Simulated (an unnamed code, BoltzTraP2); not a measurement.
# Si2SnGe (invented, CuAu-ordered zincblende type): band edges, effective masses and transport

How do electrons and holes move in Si2SnGe (invented, CuAu-ordered zincblende type)? Find the band edges, their curvature and the transport coefficients against doping.

Calculated with the unnamed code; DFT LDA, scalar-relativistic, plane waves, PAW.

## Step 1: Set-up

It takes space group P-4m2 (No. 115, tetragonal). Conventional cell: a = 3.976 Å, b = 3.976 Å, c = 5.623 Å, α = 90.00°, β = 90.00°, γ = 90.00°. Nearest to Ge lie 4 Si at 2.44 Å. Sn has 4 Si at 2.44 Å nearest. Si has 2 Ge at 2.44 Å and 2 Sn at 2.44 Å nearest. Farther neighbours are not listed.

## Step 2: A first look on a coarse mesh

A coarse mesh with broad smearing shows cheaply whether there is a gap and how far the cell is from rest. The later settings follow from it.

input.yaml reads:

```yaml
crystal:
  lattice:
    - [3.97634, 0.0, 0.0]
    - [0.0, 3.97634, 0.0]
    - [0.0, 0.0, 5.62339]
  atoms:
    - { symbol: Ge, position: [0.0, 0.0, 0.0] }
    - { symbol: Sn, position: [0.5, 0.5, 0.5] }
    - { symbol: Si, position: [0.0, 0.5, 0.25] }
    - { symbol: Si, position: [0.5, 0.0, 0.75] }
kpoints:
  mp_grid: { grid: [4, 4, 4] }
hamiltonian:
  xc: lda
scf:
  occupations: { method: gaussian, width: 0.1 }
output:
  forces: true
  stress: true
  eigenvalues: true
```

Started as:

```
$ dft run input.yaml --threads 2 --pin off --max-ram 5120MiB --backend cpu --events-out ev --progress --plain --runs-dir out
```

Numbers of over 12 decimals in the logs are rounded to 6 here.

Output:

```text
Engine: dft, x86_64-unknown-linux-gnu
Pseudopotentials: kind: paw
Pseudopotential: Ge, paw, valence charge 14, recommended cutoff 420 eV (normal), Ge.paw
Pseudopotential: Sn, paw, valence charge 14, recommended cutoff 420 eV (normal), Sn.paw
Pseudopotential: Si, paw, valence charge 4, recommended cutoff 420 eV (normal), Si.paw
Functional definition: SPW92
  exchange = slater_x
  correlation = pw_c
Crystal: 4 atoms, lattice volume = 88.913 Å³
Basis set: ecut = 420 eV, 1739 PW (Γ)
Bands: 22, of which v1, the nominal top of the filled ones, is band 18 counted from 1 (17 counted from 0)
Symmetry: 8 space group operations
Space group: P-4m2 (ITA 115), of the structure as read, at distance tolerance 4.5e-5 Å
k-points: 18 of 64 (time reversal used)
Non-local potential: Ge, projectors of the file, l = 0: 2, l = 1: 2, l = 2: 3, l = 3: 1
Non-local potential: Sn, projectors of the file, l = 0: 2, l = 1: 2, l = 2: 2, l = 3: 2
Non-local potential: Si, projectors of the file, l = 0: 2, l = 1: 2, l = 2: 2
PAW form: soft (Blöchl's): semilocal exchange-correlation on the pseudo side does not see the compensation charge
PAW frozen core: Ge, regenerated for the run's functional, and the local potential with it (the file was generated under x = pbe(κ = 0.804, μ = 0.219515), c = pbe(β = 0.066725))
PAW frozen core: Sn, regenerated for the run's functional, and the local potential with it (the file was generated under x = pbe(κ = 0.804, μ = 0.219515), c = pbe(β = 0.066725))
PAW frozen core: Si, regenerated for the run's functional, and the local potential with it (the file was generated under x = pbe(κ = 0.804, μ = 0.219515), c = pbe(β = 0.066725))
PAW one-centre angular grid: Ge, 590 points (default); XC on 64 Gauss nodes
PAW one-centre angular grid: Sn, 590 points (default); XC on 64 Gauss nodes
PAW one-centre angular grid: Si, 110 points (default); XC on 64 Gauss nodes
Initial density: superposition of atomic densities (neutral atoms: chi_scale 0, normalization atom), corrected by the library's trained network
Initial wavefunctions: pseudopotential atomic-orbital guess
Functional: x = slater, c = lda
SCF iter   1: F=—  HF=-11311.673002 eV  |F-HF|=—  |Δ(HF+E_count)|=         —  Δρ=5.58e-3  dr2=1.54e-2  ethr=1.77e-3  ⟨swp⟩=6.6  Hψ=2113  notcnv=0
preconditioner: auto → Resta (q_TF=auto, 2.347 Å⁻¹)  ε∞=4.9  [insulator: Δε(μ)=0.211 eV  Ē_g=7.976 eV  σ=0.100 eV  W_gap=0.86  n_scr=20 (ndim 8)  ℏωp=15.8 eV  f_vac=0.001  D(μ)=0.19/eV (n_scr^D=0)  ε∞_Penn≈4.9]
SCF iter   2: F=—  HF=-11311.667919 eV  |F-HF|=—  |Δ(HF+E_count)|=   5.08e-3  Δρ=2.80e-3  dr2=4.25e-3  ethr=4.27e-5  ⟨swp⟩=2.3  Hψ=764  notcnv=0
SCF iter   3: F=—  HF=-11311.666529 eV  |F-HF|=—  |Δ(HF+E_count)|=   1.39e-3  Δρ=4.26e-4  dr2=1.25e-4  ethr=1.18e-5  ⟨swp⟩=2.4  Hψ=718  notcnv=0
SCF iter   4: F=—  HF=-11311.666457 eV  |F-HF|=—  |Δ(HF+E_count)|=   7.11e-5  Δρ=1.44e-4  dr2=1.84e-5  ethr=3.47e-7  ⟨swp⟩=2.0  Hψ=712  notcnv=0
SCF iter   5: F=—  HF=-11311.666437 eV  |F-HF|=—  |Δ(HF+E_count)|=   2.00e-5  Δρ=4.45e-5  dr2=1.63e-6  ethr=5.12e-8  ⟨swp⟩=2.0  Hψ=717  notcnv=0
SCF iter   6: F=-11311.666437 eV  HF=-11311.666437 eV  |F-HF|=8.28e-9  |Δ(HF+E_count)|=   2.24e-7  Δρ=9.43e-6  dr2=7.12e-8  ethr=2.78e-10  ⟨swp⟩=4.6  Hψ=1981  notcnv=0
SCF 1 converged in 6 iterations: F = -11311.666437 eV  dr2 = 7.12e-8
  greatest PAW one-centre occupation: 0.998 electrons in one spin orbital (limit 2), on the Ge atom at site 0 (counted from 0), in its partial waves of l = 2
SCF converged after 6 iterations
Free energy (F): -11311.666437 eV
Harris-Foulkes:  -11311.666437 eV  (|F-HF|=8.28e-9)
Internal energy: -11311.665267 eV  (E = F + TS)
E sigma→0 (E₀):  -11311.665852 eV
Entropy (-TS):   -0.001170 eV (-0.293 meV/atom)
Fermi energy:    8.346874 eV
--- Per-component energies (eV) ---
  E_band       = -251.343064
  E_kinetic    = 386.346026
  E_local      = -3764.439839  (includes V_loc(G=0)·N_el)
  E_nonlocal   = 449.602111
  E_hartree    = 1810.402054
  E_xc         = -565.164865
  E_vxc        = -259.903517  (∫ρ·V_xc dr)
  E_paw        = -6911.975503  (= ΣΔE_a)
  E_vpaw       = -683.753854  (= ΣTr[D̂ρ^β])
  E_aug_tail   = 0.000313  (compensation charges beyond the density's cutoff)
  E_ewald      = -2718.937450
  E_core_change = 2.501886  (= ΣΔE_core)
  E_smearing   = -0.001170  (= −TS)
  E_closure    = 0.000000  (closes the sum)
  Σ components = -11311.666437   (vs F -11311.666437, Δ=0.00e0)
--- Forces (eV/Å), atoms counted from 1 ---
  atom   1  Ge    -0.00000000     0.00000000     0.00000000
  atom   2  Sn    -0.00000000     0.00000000     0.00000000
  atom   3  Si     0.00000000     0.00000000    -1.78275425
  atom   4  Si     0.00000000     0.00000000     1.78275425
  max |Σ_I F_I| component: 2.22e-16 eV/Å
--- Stress (GPa, compression-positive) ---
        6.188734       0.000000      -0.000000
        0.000000       6.188734       0.000000
       -0.000000       0.000000       4.541779
  P = ⅓ Tr σ = 5.6397 GPa (56.397 kbar)
--- Band table (eV; the first three rows and the last of 18) ---
  k-point 0: bands = [... 14 lower, 5.1072, 8.2066, 8.2362, 8.2362, 8.5837, 8.8257, 10.0317, 10.5402]
  k-point 1: bands = [... 14 lower, 5.3736, 6.4768, 7.3274, 7.3274, 8.5859, 9.5588, 9.9697, 11.4144]
  k-point 2: bands = [... 14 lower, 6.0955, 6.0955, 6.2065, 6.2065, 8.9552, 9.1246, 10.9776, 11.1146]
  k-point 17: bands = [... 14 lower, 4.1144, 4.1144, 4.2319, 4.2419, 11.8839, 12.2223, 12.3307, 12.3307]
```

Wall time 1.9 s (2 threads of Intel Xeon Platinum 8175M at 2.50GHz (Skylake/Cascade Lake), shared host); peak memory 0.35 GiB; 3.5 s of CPU time.

A gap read on the k-mesh alone can miss the band edges.

This step gave:

```
free energy                         : -11311.6664 eV
energy at zero smearing             : -11311.6659 eV
smearing term TS                    : 0.001170 eV
pressure                            : 5.640 GPa
energy per atom                     : -2827.9165 eV
volume per atom                     : 22.23 Å³
VBM k                               : 0, 0, 0
CBM k                               : -0.5, -0.5, 0
gap on the ground-state mesh        : 0.1893 eV
direct gap on the ground-state mesh : 0.3476 eV
```

Force by atom:

```tsv
atom	x (eV/Å)	y (eV/Å)	z (eV/Å)	size
Ge1	0.00	0.00	0.00	0.00
Sn2	0.00	0.00	0.00	0.00
Si3	0.00	0.00	-1.78	1.78
Si4	0.00	0.00	1.78	1.78
```

The cell starts compressed (5.6 GPa), and the mesh shows a gap of 0.19 eV.

## Step 3: Rough relaxation

The start is far from rest, so a rough relaxation on the coarse mesh comes first.

input.yaml: that of step 2 with these lines changed.

```diff
@@ -11,3 +11,3 @@
 kpoints:
-  mp_grid: { grid: [4, 4, 4] }
+  mp_grid: { grid: [6, 6, 4] }
 hamiltonian:
@@ -20 +20,6 @@
   eigenvalues: true
+relax:
+  adjacent_minimum: "off"
+  f_tol: 0.05
+  max_steps: 80
+  cell: { stress_tol: 0.5 }
```

Output:

```text
[...]
Crystal: 4 atoms, lattice volume = 88.913 Å³
Basis set: ecut = 420 eV, 1739 PW (Γ)
Bands: 22, of which v1, the nominal top of the filled ones, is band 18 counted from 1 (17 counted from 0)
Symmetry: 8 space group operations
[...]
k-points: 30 of 144 (time reversal used)
[...]
SCF iter   1: F=—  HF=-11311.808441 eV  |F-HF|=—  |Δ(HF+E_count)|=         —  Δρ=5.75e-3  dr2=1.53e-2  ethr=1.77e-3  ⟨swp⟩=6.6  Hψ=3521  notcnv=0
[...]
SCF iter   7: F=-11311.802609 eV  HF=-11311.802609 eV  |F-HF|=2.12e-9  |Δ(HF+E_count)|=   3.39e-8  Δρ=2.25e-6  dr2=5.79e-9  ethr=2.78e-10  ⟨swp⟩=5.5  Hψ=2622  notcnv=0
SCF 1 converged in 7 iterations: F = -11311.802609 eV  dr2 = 5.79e-9
[...]
relax step   1: F+E_penalty+E_count = -11311.80260947 eV  Δ(F+E_penalty+E_count) = +0.000e0 eV  max|allowed force component| = 1.782e0 eV/Å  Δτ_max = 0.0000 Å  P = +5.553 GPa  Ω = 88.913 Å³  (7 SCF iters, dr2 threshold 1.00e-7 eV, accepted)
Crystal: 4 atoms, lattice volume = 94.730 Å³
Basis set: ecut = 420 eV, 1875 PW (Γ)
[...]
iter 1 solved again at ethr=1.09e-4 eV; its pass at ethr=3.10e-3 eV (dr2=3.91e-2 eV) is discarded
[...]
SCF iter   7: F=-11312.042823 eV  HF=-11312.042823 eV  |F-HF|=7.87e-8  |Δ(HF+E_count)|=   8.33e-8  Δρ=1.06e-5  dr2=2.01e-7  ethr=1.11e-9  ⟨swp⟩=6.9  Hψ=3168  notcnv=0
SCF 2 converged in 7 iterations: F = -11312.042823 eV  dr2 = 2.01e-7
relax step   2: F+E_penalty+E_count = -11312.04282304 eV  Δ(F+E_penalty+E_count) = -2.402e-1 eV  max|allowed force component| = 4.932e-1 eV/Å  Δτ_max = 0.1417 Å  P = -0.739 GPa  Ω = 94.730 Å³  energy of the carried Pulay correction = -1.440e-3 eV  (7 SCF iters, dr2 threshold 4.00e-7 eV, accepted)
Crystal: 4 atoms, lattice volume = 93.993 Å³
[...]
SCF iter   5: F=-11312.063826 eV  HF=-11312.063826 eV  |F-HF|=4.15e-8  |Δ(HF+E_count)|=   1.60e-6  Δρ=1.34e-5  dr2=1.84e-7  ethr=1.11e-9  ⟨swp⟩=3.9  Hψ=2939  notcnv=0
SCF 3 converged in 5 iterations: F = -11312.063826 eV  dr2 = 1.84e-7
relax step   3: F+E_penalty+E_count = -11312.06382555 eV  Δ(F+E_penalty+E_count) = -2.100e-2 eV  max|allowed force component| = 6.936e-2 eV/Å  Δτ_max = 0.0307 Å  P = -0.109 GPa  Ω = 93.993 Å³  energy of the carried Pulay correction = -1.263e-3 eV  (5 SCF iters, dr2 threshold 4.00e-7 eV, accepted)
[...]
relax step   4: F+E_penalty+E_count = -11312.06430393 eV  Δ(F+E_penalty+E_count) = -4.784e-4 eV  max|allowed force component| = 2.327e-3 eV/Å  Δτ_max = 0.0048 Å  P = -0.021 GPa  Ω = 93.901 Å³  energy of the carried Pulay correction = -1.241e-3 eV  (3 SCF iters, dr2 threshold 3.01e-7 eV, accepted)
[...]
SCF iter   5: F=-11312.065704 eV  HF=-11312.065704 eV  |F-HF|=4.18e-10  |Δ(HF+E_count)|=   1.33e-9  Δρ=9.71e-7  dr2=9.70e-10  ethr=1.11e-11  ⟨swp⟩=4.0  Hψ=2028  notcnv=0
SCF 5 converged in 5 iterations: F = -11312.065704 eV  dr2 = 9.70e-10
relax step   5: F+E_penalty+E_count = -11312.06570392 eV  Δ(F+E_penalty+E_count) = -1.400e-3 eV  max|allowed force component| = 2.307e-3 eV/Å  Δτ_max = 0.0000 Å  P = -0.010 GPa  Ω = 93.901 Å³  stress off target by 1.17e-1 GPa  SCF on the basis re-selected at this cell (its energy is not comparable with the rows above)  (5 SCF iters)
basis re-selected at this cell: Δ(F+E_penalty+E_count) = -1.400e-3 eV, ΔP = +0.010 GPa vs the last step (what re-selecting the basis moved, of the pressure what is left beyond the Pulay correction that the steps carried, after the strain that the cell walked since its last selection, with what the two solves' SCF thresholds leave and, on support functions, any second-order correction that the steps lacked; it is no measure of the basis error at this ecutwfc). The dense FFT grid was sized anew with the basis: this SCF ran on 30×30×40 points, the steps before it on 27×27×40, so part of this shift can come from that change (see relax.cell in the input reference). [rest of the remark cut]
SCF converged after 5 iterations
Free energy (F): -11312.065704 eV
[...]
Internal energy: -11312.064460 eV  (E = F + TS)
E sigma→0 (E₀):  -11312.065082 eV
Entropy (-TS):   -0.001244 eV (-0.311 meV/atom)
Fermi energy:    7.643422 eV
[...]
--- Forces (eV/Å), atoms counted from 1 ---
  atom   1  Ge     0.00000000    -0.00000000    -0.00000000
  atom   2  Sn     0.00000000    -0.00000000    -0.00000000
  atom   3  Si    -0.00000000     0.00000000     0.00230723
  atom   4  Si    -0.00000000     0.00000000    -0.00230723
  max |Σ_I F_I| component: 6.25e-17 eV/Å
--- Stress (GPa, compression-positive) ---
        0.043350      -0.000000      -0.000000
       -0.000000       0.043350      -0.000000
       -0.000000      -0.000000      -0.117449
  P = ⅓ Tr σ = -0.0102 GPa (-0.102 kbar)
--- Band table (eV; the first three rows and the last of 30) ---
  k-point 0: bands = [... 14 lower, 4.5109, 7.4564, 7.5852, 7.5852, 7.7423, 8.1211, 8.9985, 9.8763]
  k-point 1: bands = [... 14 lower, 4.7354, 5.6431, 6.7764, 6.7764, 7.9574, 8.5834, 9.5662, 10.3952]
  k-point 2: bands = [... 14 lower, 5.1405, 5.1405, 6.0005, 6.0005, 8.2738, 8.3661, 10.1459, 10.6024]
  k-point 29: bands = [... 14 lower, 3.6759, 3.6759, 3.7455, 3.7996, 11.3372, 11.6228, 11.6228, 11.7439]
--- Relaxed structure (4 steps of the walk, 4 accepted, 1 SCFs on fresh bases) ---
  F+E_penalty+E_count = -11312.06570392 eV   max|allowed force component| = 2.307e-3 eV/Å   (the final SCF, on the basis selected at the relaxed cell)
  cell:  # Å, volume = 93.9008 Å³
    - [4.044387, 0, 0]
    - [0, 4.044387, 0.0]
    - [0, 0.0, 5.740684]
  atoms:
    - { symbol: Ge, position: [0, 0, 0.0] }
    - { symbol: Sn, position: [0.5, 0.5, 0.500000] }
    - { symbol: Si, position: [0, 0.5, 0.231111] }
    - { symbol: Si, position: [0.5, 0, 0.768889] }
```

Wall time 17 s (2 threads); peak memory 0.41 GiB.

Step by step:

```tsv
step	energy less that of the first step (eV)	largest force component (eV/Å)	pressure (GPa)	volume (Å³)
1	0.0000	1.7823	5.55	88.91
2	-0.2402	0.4932	-0.74	94.73
3	-0.2612	0.0694	-0.11	93.99
4	-0.2617	0.0023	-0.02	93.90
5*	-0.2631	0.0023	-0.01	93.90
```

Relaxation steps marked * repeat the geometry before them on a plane-wave basis chosen anew for their cell, so energy and pressure can jump there.

Forces are held to the 8 operations that the run works with; a distortion that breaks them can't arise in this run.

```tsv
conventional cell, symmetrised	before	after	change
a (Å)	3.976	4.044	+1.7 %
b (Å)	3.976	4.044	+1.7 %
c (Å)	5.623	5.741	+2.1 %
volume (Å³/atom)	22.23	23.48	+5.6 %
```

The atoms that moved most (Å, as changes of fractional coordinates times the final cell):

```tsv
atom	dx	dy	dz	length
Si4	0.000	0.000	0.108	0.108
Si3	0.000	0.000	-0.108	0.108
```

The relaxed structure:

```xyz
4
Lattice="4.0444 0.0000 0.0000 0.0000 4.0444 0.0000 0.0000 0.0000 5.7407" Properties=species:S:1:pos:R:3 pbc="T T T"
Ge    0.0000    0.0000    0.0000
Sn    2.0222    2.0222    2.8703
Si    0.0000    2.0222    1.3267
Si    2.0222    0.0000    4.4139
```

Numbers from this step:

```
free energy                         : -11312.0657 eV
energy at zero smearing             : -11312.0651 eV
smearing term TS                    : 0.001244 eV
pressure                            : -0.01025 GPa
energy per atom                     : -2828.0163 eV
volume per atom                     : 23.48 Å³
CBM k                               : 0, -0.5, -0.5
gap on the ground-state mesh        : 0.1255 eV
direct gap on the ground-state mesh : 0.1571 eV
```

The relaxation ends with a largest force component of 0.0023 eV/Å and a pressure of -0.01 GPa.

(Continued in part 2 of 3.)

[Launcher and loader lines and one remark on files are left out of these logs.]

[Logs are printed without paths, hosts, clocks, repeated set-up lines and the standing remarks that a program may print on its own settings, such as how far it seeks lower states.]

[Hosts, paths, dates, database ids (printed as entryN), source tags and the programs' standing remarks are cut or masked in the printed files.]
